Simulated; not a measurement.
**Ga2O3 (C2/m): the gap under strain at three levels**

Does the cheap functional get the change of gap under strain right for Ga2O3 (C2/m)?

Method: a semilocal functional, HSE06 and G0W0, plane waves, PAW.

## 1. The starting structure

Symmetry: C2/m, No. 12, monoclinic system. The conventional cell has a = 12.214 Å, b = 3.037 Å, c = 5.798 Å, α = 90.00°, β = 103.83°, γ = 90.00°. Nearest to Ga lie 4 O at 1.83 to 1.86 Å. Ga has 6 O at 1.94 to 2.07 Å nearest. Nearest to O lie 3 Ga at 1.83 to 1.94 Å. Nearest to O lie 4 Ga at 1.86 to 2.07 Å. O has 3 Ga at 1.83 to 1.94 Å nearest. Farther neighbours and most contacts between anions are not listed.

The start is a cell from the Crystallography Open Database.

## 2. Unstrained: relaxing the ions

Gaps follow bond lengths, so the structure is brought to rest first.

This step: DFT, PBE, plane waves, PAW; PAW set soft_1.

input.yaml reads:

```yaml
crystal:
  lattice:
    - [6.107, -1.51855, 0.0]
    - [6.107, 1.51855, 0.0]
    - [-1.3859888959, 0.0, 5.630008738]
  atoms:
    - { symbol: Ga, position: [0.0905, 0.0905, 0.7946] }
    - { symbol: Ga, position: [0.9095, 0.9095, 0.2054] }
    - { symbol: Ga, position: [0.65866, 0.65866, 0.31402] }
    - { symbol: Ga, position: [0.34134, 0.34134, 0.68598] }
    - { symbol: O, position: [0.1645, 0.1645, 0.1098] }
    - { symbol: O, position: [0.8355, 0.8355, 0.8902] }
    - { symbol: O, position: [0.1733, 0.1733, 0.5632] }
    - { symbol: O, position: [0.8267, 0.8267, 0.4368] }
    - { symbol: O, position: [0.4959, 0.4959, 0.2566] }
    - { symbol: O, position: [0.5041, 0.5041, 0.7434] }
kpoints:
  mp_grid: { grid: [6, 6, 4] }
hamiltonian:
  xc: pbe
  pseudopotentials: { kind: paw, paw: { folder: soft_1 } }
scf:
  occupations: { method: fermi_dirac, width: 0.02 }
relax:
  f_tol: 0.01
```

Launch:

```
$ dft run input.yaml --threads 2 --pin off --max-ram 73728MiB --backend cuda --events-out ev --progress --plain --runs-dir out --devices 1 --max-vram 13GiB
```

Numbers of over 12 decimals in the logs are rounded to 6 here.

The program printed:

```text
basis.fft_grid_basis auto: the FFT boxes are laid along the combinations [[1, -1, 0], [0, 1, 0], [0, 0, 1]] of the cell's own vectors, 3.037, 6.293 and 5.798 Å long. The dense box has 24×45×40 points. Along the cell's own vectors, as sized, it would have 45×45×40, 1.88 times as many. Of the 4 symmetry operations that the crystal satisfies within crystal.symmetry.tolerance (time reversal apart; of a slab, those that k [...]
GPUs: using 1 of 1 available (devices: 1).
Engine: dft, x86_64-unknown-linux-gnu
Pseudopotentials: kind: paw
Pseudopotential: Ga, paw, valence charge 13, recommended cutoff 420 eV (normal), soft_1/Ga.paw
Pseudopotential: O, paw, valence charge 6, recommended cutoff 420 eV (normal), soft_1/O.paw
Functional definition: PBE
  parameter kappa = 0.804
  parameter beta = 0.066725
  exchange = pbe_x(kappa = kappa, mu = beta*pi^2/3)
  correlation = pbe_c(beta = beta)
device memory: the entry about to start is reckoned to put 3.6 GiB on a device that reports 69.3 GiB free (of which the cap on the GPU budget leaves the run 13.0 GiB)
GPU FFT provider: cuFFT
GPU libraries: cuBLAS 13.8.2, cuFFT 12.4.0, cuSOLVER 12.3.4
Crystal: 10 atoms, lattice volume = 104.423 Å³
Basis set: ecut = 420 eV, 2037 PW (Γ), FFT grids on a1−a2, a2, a3, exchange–correlation on 48×90×80 points (8 copies of the dense FFT grid, shifted against one another)
Bands: 54, of which v1, the nominal top of the filled ones, is band 44 counted from 1 (43 counted from 0)
Symmetry: 4 space group operations
Space group: C2/m (ITA 12), of the structure as read, at distance tolerance 4.7e-5 Å
k-points: 47 of 144
Non-local potential: Ga, projectors of the file, l = 0: 2, l = 1: 2, l = 2: 3, l = 3: 1
Non-local potential: O, projectors of the file, l = 0: 2, l = 1: 2, l = 2: 1
PAW form: soft (Blöchl's): semilocal exchange-correlation on the pseudo side does not see the compensation charge
PAW one-centre angular grid: Ga, 590 points (default); XC on 64 Gauss nodes
PAW one-centre angular grid: O, 110 points (default); XC on 64 Gauss nodes
Initial density: superposition of atomic densities (chi_scale 0.1, normalization cell, long waves kept (reshape's long-wave potential 0.03 eV rms))
Initial wavefunctions: pseudopotential atomic-orbital guess
GPU buffer pool allocated for 43200 grid points (all kernels)
GPU transforms: local potential and band sums: pruned to the plane-wave sphere, on 24×45×40
Functional: x = pbe(κ = 0.804, μ = 0.219515), c = pbe(β = 0.066725)
SCF iter   1: F=—  HF=-18542.544458 eV  |F-HF|=—  |Δ(HF+E_count)|=         —  Δρ=1.23e-1  dr2=7.77e0  ethr=3.10e-3  ⟨swp⟩=5.2  Hψ=8529  notcnv=0
[...]
SCF 1 converged in 9 iterations: F = -18540.021764 eV  dr2 = 2.81e-7
[...]
relax step   1: F+E_penalty+E_count = -18540.02176377 eV  Δ(F+E_penalty+E_count) = +0.000e0 eV  max|allowed force component| = 2.037e-1 eV/Å  Δτ_max = 0.0000 Å  (9 SCF iters, dr2 threshold 2.50e-6 eV, accepted)
[...]
relax step   2: F+E_penalty+E_count = -18540.03273820 eV  Δ(F+E_penalty+E_count) = -1.097e-2 eV  max|allowed force component| = 1.079e-1 eV/Å  Δτ_max = 0.0308 Å  (6 SCF iters, dr2 threshold 2.59e-6 eV, accepted)
[...]
relax step   5: F+E_penalty+E_count = -18540.03665328 eV  Δ(F+E_penalty+E_count) = -1.451e-4 eV  max|allowed force component| = 1.458e-2 eV/Å  Δτ_max = 0.0058 Å  (6 SCF iters, accepted)
[...]
relax step   6: F+E_penalty+E_count = -18540.03667145 eV  Δ(F+E_penalty+E_count) = -1.816e-5 eV  max|allowed force component| = 1.679e-3 eV/Å  Δτ_max = 0.0008 Å  (5 SCF iters, accepted)
SCF converged after 5 iterations
Free energy (F): -18540.036671 eV
Harris-Foulkes:  -18540.036671 eV  (|F-HF|=3.44e-9)
Internal energy: -18540.036671 eV  (E = F + TS)
E sigma→0 (E₀):  -18540.036671 eV
Fermi energy:    9.406904 eV
--- Per-component energies (eV) ---
  E_band       = -91.687904
  E_kinetic    = 1465.513252
  E_local      = -6941.441390  (includes V_loc(G=0)·N_el)
  E_nonlocal   = -31.673532
  E_hartree    = 4070.106084
  E_xc         = -677.831482
  E_vxc        = -767.173561  (∫ρ·V_xc dr)
  E_paw        = -8982.823381  (= ΣΔE_a)
  E_vpaw       = -1957.127937  (= ΣTr[D̂ρ^β])
  E_aug_tail   = 0.003698  (compensation charges beyond the density's cutoff)
  E_ewald      = -7441.889921
  E_smearing   = -0.000000  (= −TS)
  E_closure    = 0.000000  (closes the sum)
  Σ components = -18540.036671   (vs F -18540.036671, Δ=0.00e0)
--- Forces (eV/Å), atoms counted from 1 ---
  atom   1  Ga    -0.00036391     0.00000000     0.00034278
  atom   2  Ga     0.00036391    -0.00000000    -0.00034278
  atom   3  Ga    -0.00049281    -0.00000000     0.00117976
  atom   4  Ga     0.00049281     0.00000000    -0.00117976
  atom   5  O     -0.00065569    -0.00000000    -0.00075986
  atom   6  O      0.00065569     0.00000000     0.00075986
  atom   7  O     -0.00015359     0.00000000    -0.00126886
  atom   8  O      0.00015359    -0.00000000     0.00126886
  atom   9  O      0.00167933     0.00000000     0.00017858
  atom  10  O     -0.00167933    -0.00000000    -0.00017858
  max |Σ_I F_I| component: 2.44e-19 eV/Å
--- Relaxed structure (6 steps of the walk, 6 accepted, 0 SCFs on fresh bases) ---
  F+E_penalty+E_count = -18540.03667145 eV   max|allowed force component| = 1.679e-3 eV/Å
  atoms:
    - { symbol: Ga, position: [0.091459, 0.091459, 0.795715] }
    - { symbol: Ga, position: [0.908541, 0.908541, 0.204285] }
    - { symbol: Ga, position: [0.659211, 0.659211, 0.313277] }
    - { symbol: Ga, position: [0.340789, 0.340789, 0.686723] }
    - { symbol: O, position: [0.168975, 0.168975, 0.108930] }
    - { symbol: O, position: [0.831025, 0.831025, 0.891070] }
    - { symbol: O, position: [0.172209, 0.172209, 0.560216] }
    - { symbol: O, position: [0.827791, 0.827791, 0.439784] }
    - { symbol: O, position: [0.496411, 0.496411, 0.253633] }
    - { symbol: O, position: [0.503589, 0.503589, 0.746367] }
```

The job ended after 14 s (1 × NVIDIA H100 80GB HBM3 (shared by 6 runs) with 2 threads of AMD EPYC 7R13 (Zen 3), shared host; peak memory 1 GiB; 12 s of CPU time).

Step by step:

| step | energy less that of the first step (eV) | largest force component (eV/Å) |
| --- | --- | --- |
| 1 | 0.0000 | 0.2037 |
| 2 | -0.0110 | 0.1079 |
| 3 | -0.0144 | 0.0411 |
| 4 | -0.0147 | 0.0190 |
| 5 | -0.0149 | 0.0146 |
| 6 | -0.0149 | 0.0017 |

The run keeps the 4 symmetry operations that it works with, so distortions that break them were not tested.

The atoms that moved most (Å):

| atom | dx | dy | dz | length |
| --- | --- | --- | --- | --- |
| O6 | -0.056 | 0.000 | 0.005 | 0.056 |
| O5 | 0.056 | 0.000 | -0.005 | 0.056 |
| O9 | 0.010 | 0.000 | -0.017 | 0.020 |
| O10 | -0.010 | 0.000 | 0.017 | 0.020 |
| O8 | 0.009 | 0.000 | 0.017 | 0.019 |
| O7 | -0.009 | 0.000 | -0.017 | 0.019 |
| Ga2 | -0.010 | 0.000 | -0.006 | 0.012 |
| Ga1 | 0.010 | 0.000 | 0.006 | 0.012 |

## 3. Unstrained: PBE

input.yaml reads:

```yaml
crystal:
  lattice:
    - [6.107, -1.51855, 0.0]
    - [6.107, 1.51855, 0.0]
    - [-1.3859888959, 0.0, 5.630008738]
  atoms:
    - { symbol: Ga, position: [0.0914593687, 0.0914593687, 0.7957154615] }
    - { symbol: Ga, position: [0.9085406313, 0.9085406313, 0.2042845385] }
    - { symbol: Ga, position: [0.6592105673, 0.6592105673, 0.3132768836] }
    - { symbol: Ga, position: [0.3407894327, 0.3407894327, 0.6867231164] }
    - { symbol: O, position: [0.1689754798, 0.1689754798, 0.1089298327] }
    - { symbol: O, position: [0.8310245202, 0.8310245202, 0.8910701673] }
    - { symbol: O, position: [0.1722091171, 0.1722091171, 0.5602164702] }
    - { symbol: O, position: [0.8277908829, 0.8277908829, 0.4397835298] }
    - { symbol: O, position: [0.4964109738, 0.4964109738, 0.2536325964] }
    - { symbol: O, position: [0.5035890262, 0.5035890262, 0.7463674036] }
kpoints:
  mp_grid: { grid: [8, 8, 4] }
  band_path:
    path:
      - [0.0, 0.0, 0.0]
      - [-0.2663944, 0.2663944, 0.0]
      - [-0.7336056, -0.2663944, 0.0]
      - [-0.5, -0.5, 0.0]
      - [-0.5, -0.5, 0.5]
      - [-0.74186107, -0.25813893, 0.5]
      - [-0.25813893, 0.25813893, 0.5]
      - [0.0, 0.0, 0.5]
      - [-0.548372214, -0.451627786, 0.5]
    npoints: 1
hamiltonian:
  xc: pbe
  pseudopotentials: { kind: paw, paw: { folder: soft_1 } }
scf:
  occupations: { method: fermi_dirac, width: 0.02 }
  n_extra_bands: 7
output:
  eigenvalues: true
  forces: true
  stress: true
  write_density: true
  write_potential: true
  elf: true
  volumetric_format: npy
```

The program printed:

```text
[...]
GPUs: using 1 of 1 available (devices: 1).
[...]
GPU FFT provider: cuFFT
GPU libraries: cuBLAS 13.8.2, cuFFT 12.4.0, cuSOLVER 12.3.4
Crystal: 10 atoms, lattice volume = 104.423 Å³
Basis set: ecut = 420 eV, 2037 PW (Γ), FFT grids on a1−a2, a2, a3, exchange–correlation on 48×90×80 points (8 copies of the dense FFT grid, shifted against one another)
Bands: 51, of which v1, the nominal top of the filled ones, is band 44 counted from 1 (43 counted from 0)
Symmetry: 4 space group operations
[...]
k-points: 78 of 256
[...]
GPU buffer pool allocated for 43200 grid points (all kernels)
[...]
SCF iter   1: F=—  HF=-18542.526030 eV  |F-HF|=—  |Δ(HF+E_count)|=         —  Δρ=1.23e-1  dr2=7.64e0  ethr=3.10e-3  ⟨swp⟩=5.9  Hψ=12768  notcnv=0
[...]
SCF iter  10: F=-18540.037285 eV  HF=-18540.037285 eV  |F-HF|=6.98e-8  |Δ(HF+E_count)|=   2.46e-7  Δρ=9.29e-6  dr2=6.53e-8  ethr=1.14e-10  ⟨swp⟩=15.3  Hψ=35610  notcnv=0
SCF 1 converged in 10 iterations: F = -18540.037285 eV  dr2 = 6.53e-8
[...]
NSCF: frozen V_eff on 9 k-points
SCF converged after 10 iterations
Free energy (F): -18540.037285 eV
[...]
Internal energy: -18540.037285 eV  (E = F + TS)
E sigma→0 (E₀):  -18540.037285 eV
Fermi energy:    9.415251 eV
[...]
--- Forces (eV/Å), atoms counted from 1 ---
  atom   1  Ga    -0.00021841     0.00000000     0.00033930
  atom   2  Ga     0.00021841    -0.00000000    -0.00033930
  atom   3  Ga    -0.00037350    -0.00000000     0.00123098
  atom   4  Ga     0.00037350     0.00000000    -0.00123098
  atom   5  O     -0.00044126    -0.00000000    -0.00078749
  atom   6  O      0.00044126     0.00000000     0.00078749
  atom   7  O     -0.00000336     0.00000000    -0.00130937
  atom   8  O      0.00000336    -0.00000000     0.00130937
  atom   9  O      0.00173695     0.00000000     0.00023450
  atom  10  O     -0.00173695    -0.00000000    -0.00023450
  max |Σ_I F_I| component: 2.17e-19 eV/Å
--- Stress (GPa, compression-positive) ---
        8.033232       0.000000       0.163955
        0.000000       8.621228      -0.000000
        0.163955      -0.000000       8.494490
  P = ⅓ Tr σ = 8.3830 GPa (83.830 kbar)
--- Band table (eV; the first three rows and the last of 78) ---
  k-point 0: bands = [... 40 lower, 7.5247, 7.7023, 7.9142, 8.1744, 10.5896, 13.8807, 14.9428, 14.9532, ... 3 higher]
  k-point 1: bands = [... 40 lower, 7.5388, 7.6544, 7.6929, 7.9307, 11.5254, 14.0422, 14.7317, 15.1401, ... 3 higher]
  k-point 2: bands = [... 40 lower, 7.4752, 7.5531, 7.7232, 7.8919, 12.9731, 13.0725, 14.9679, 15.3734, ... 3 higher]
  k-point 77: bands = [... 40 lower, 7.5235, 7.6274, 7.6439, 8.1812, 13.3803, 13.4910, 14.4693, 14.7068, ... 3 higher]
```

Wall time 26 s (1 × NVIDIA H100 80GB HBM3 (shared by 6 runs) with 2 threads); peak memory 1.1 GiB; 47 s of CPU time.

The column dr2 measures how far the density is from self-consistency, as an energy; F and HF (Harris–Foulkes) agree once it is small.

This step gave:

- pressure: 8.383 GPa
- gap: 2.384 eV
- valence top at: k = (-0.548, -0.452, 0.500)
- conduction bottom at: Γ
- least direct gap: 2.415 eV

The gap is indirect, with the least direct gap 0.03 eV higher. The pressure of 8 GPa says that this functional would expand the cell; it is kept.

## 4. Unstrained: G0W0

Now the one-shot GW correction: screening in the RPA, then the self-energy of the levels asked for. This step takes PAW set soft_1 files.

This step: G0W0 on PBE, plane waves, PAW; PAW set soft_1.

input.yaml, the sections that differ from step 3:

```yaml
kpoints:
  mp_grid: { grid: [4, 4, 2] }
scf:
  occupations: { method: fixed }
gw:
  n_empty_bands: 392
  ecut_chi: 140
  qp_bands: [v3, c3]
  qp_kpoints: band_edges
  screening: { model: contour_deformation }
# crystal, hamiltonian: as in step 3
# output: removed
```

The program printed:

```text
GPUs: using 1 of 1 available (devices: 1).
[...]
GPU FFT provider: cuFFT
GPU libraries: cuBLAS 13.8.2, cuFFT 12.4.0, cuSOLVER 12.3.4
Crystal: 10 atoms, lattice volume = 104.423 Å³
Basis set: ecut = 420 eV, 2037 PW (Γ)
Bands: 54, of which v1, the nominal top of the filled ones, is band 44 counted from 1 (43 counted from 0)
Symmetry: 4 space group operations
[...]
k-points: 14 of 32
[...]
GPU buffer pool allocated for 81000 grid points (all kernels)
[...]
SCF iter   1: F=—  HF=-18542.491692 eV  |F-HF|=—  |Δ(HF+E_count)|=         —  Δρ=1.23e-1  dr2=7.67e0  ethr=3.10e-3  ⟨swp⟩=4.1  Hψ=2183  notcnv=0  defer=84
[...]
SCF iter  10: F=-18539.991987 eV  HF=-18539.991988 eV  |F-HF|=3.10e-8  |Δ(HF+E_count)|=   2.88e-7  Δρ=7.76e-6  dr2=4.82e-8  ethr=1.14e-10  ⟨swp⟩=9.9  Hψ=2684  notcnv=0
SCF 1 converged in 10 iterations: F = -18539.991987 eV  dr2 = 4.82e-8
[...]
G₀W₀ screening: q 1/14
[... further progress lines ...]
[...]
SCF converged after 10 iterations
Free energy (F): -18539.991987 eV
[...]
Internal energy: -18539.991987 eV  (E = F + TS)
E sigma→0 (E₀):  -18539.991987 eV
Fermi energy:    8.188359 eV
[...]
--- Band table (eV; the first three rows and the last of 14) ---
  k-point 0: bands = [... 40 lower, 7.5336, 7.7093, 7.9211, 8.1806, 10.5925, 13.8828, 14.9448, 14.9570, ... 6 higher]
  k-point 1: bands = [... 40 lower, 7.4808, 7.5613, 7.7324, 7.8995, 12.9777, 13.0771, 14.9714, 15.3767, ... 6 higher]
  k-point 2: bands = [... 40 lower, 7.1575, 7.4361, 7.6839, 8.1545, 12.9386, 14.4964, 15.1529, 16.2047, ... 6 higher]
  k-point 13: bands = [... 40 lower, 7.5300, 7.6366, 7.6500, 8.1884, 13.3844, 13.4944, 14.4735, 14.7114, ... 6 higher]
--- G₀W₀: contour deformation, 6 samples at zero and on the imaginary axis and 2 off it, 32 q-points, 392 empty bands' worth ---
  eigenvalues of the whole cell's RPA ε∞ on this k-mesh (on a slab, of 1 + 4πα/V) = 4.0057, 4.2197, 4.4623; static W/v taken at q = 0 is 0.228233
  gw.qp_kpoints: band_edges: 12 of 14 stored k-points solved, in 1 pass; an edge of the gap read off the rows below is read off those points alone
    valence top: of the k-points left out ik 11 came nearest to being solved in a further pass, in band 44 (counted from 1, as in the quasiparticle table): it holds the edge there only if its correction is more favourable than any solved in that band by at least 0.611 eV; those differ by 0.115 eV
    conduction bottom: of the k-points left out ik 11 came nearest to being solved in a further pass, in band 45 (counted from 1, as in the quasiparticle table): it holds the edge there only if its correction is more favourable than any solved in that band by at least 4.525 eV; those differ by 0.365 eV
    ik  band        ε_KS         Σx   Σc(E_QP)       V_xc       Z   E_QP_lin       E_QP  E_QP is
     0    42      7.7093   -27.2536     4.8828   -21.4375  0.7599     6.7620     6.7761  root
     0    43      7.9211   -27.1351     4.6815   -21.5694  0.7614     7.0249     7.0370  root
     0    44      8.1806   -27.8153     4.9371   -21.9505  0.7628     7.2397     7.2530  root
     0    45     10.5925   -12.3077    -3.6216   -16.7479  0.8256    11.4169    11.4111  root
     0    46     13.8828   -11.6558    -4.3819   -17.1613  0.8099    15.0236    15.0063  root
     0    47     14.9448    -9.7915    -4.3503   -15.0340  0.8186    15.8473    15.8369  root
     1    42      7.5613   -27.8284     4.6685   -22.2866  0.7644     6.6766     6.6880  root
     1    43      7.7324   -28.3005     4.5409   -22.8696  0.7665     6.8307     6.8425  root
[...]
13    44      8.1884   -27.1506     4.9510   -21.2905  0.7591     7.2661     7.2794  root
    13    45     13.3844   -13.2899    -3.9666   -18.3718  0.8079    14.5147    14.4997  root
    13    46     13.4944   -12.4633    -4.0586   -17.6071  0.8067    14.5944    14.5796  root
    13    47     14.4735   -12.6706    -4.3987   -18.2274  0.8023    15.6522    15.6317  root
```

Wall time 42 s (1 × NVIDIA H100 80GB HBM3 (shared by 6 runs) with 2 threads); peak memory 1.7 GiB; 67 s of CPU time.

This step gave:

```
bands summed                                 : 436
RPA ε∞ on this mesh (eigenvalues)            : 4.006, 4.220, 4.462
plane waves in the screening matrix          : 381
q-points in the mesh                         : 32
G0W0 gap on the mesh                         : 4.132 eV
k of the valence top                         : -0.5, -0.5, -0.5
k of the conduction bottom                   : 0, 0, 0
starting gap on the mesh                     : 2.404 eV
Z at the valence top                         : 0.7591
Z at the conduction bottom                   : 0.8256
least direct G0W0 gap on the computed points : 4.158 eV
```

The gap on the mesh goes from 2.40 eV to 4.13 eV, a correction of +1.73 eV. Between the two edge states, bare exchange in place of the xc potential would open the gap by 10.30 eV, and correlation takes back 8.57 eV.

[end of part 1 of 5]

[Paths, hosts, dates, memory and timing lines, banners, echoed tables and standing remarks are left out of the program output.]

[Logs are printed without paths, hosts, clocks, repeated set-up lines and the standing remarks that a program may print on its own settings, such as how far it seeks lower states.]

[Runs of the session that timed out or met a known fault of the program may be left out.]

[Cells called generated may have been cut or substituted from an entry of the Crystallography Open Database or the Materials Project.]

[Hosts, paths, dates, database ids (printed as entryN), source tags and the programs' standing remarks are cut or masked in the printed files.]
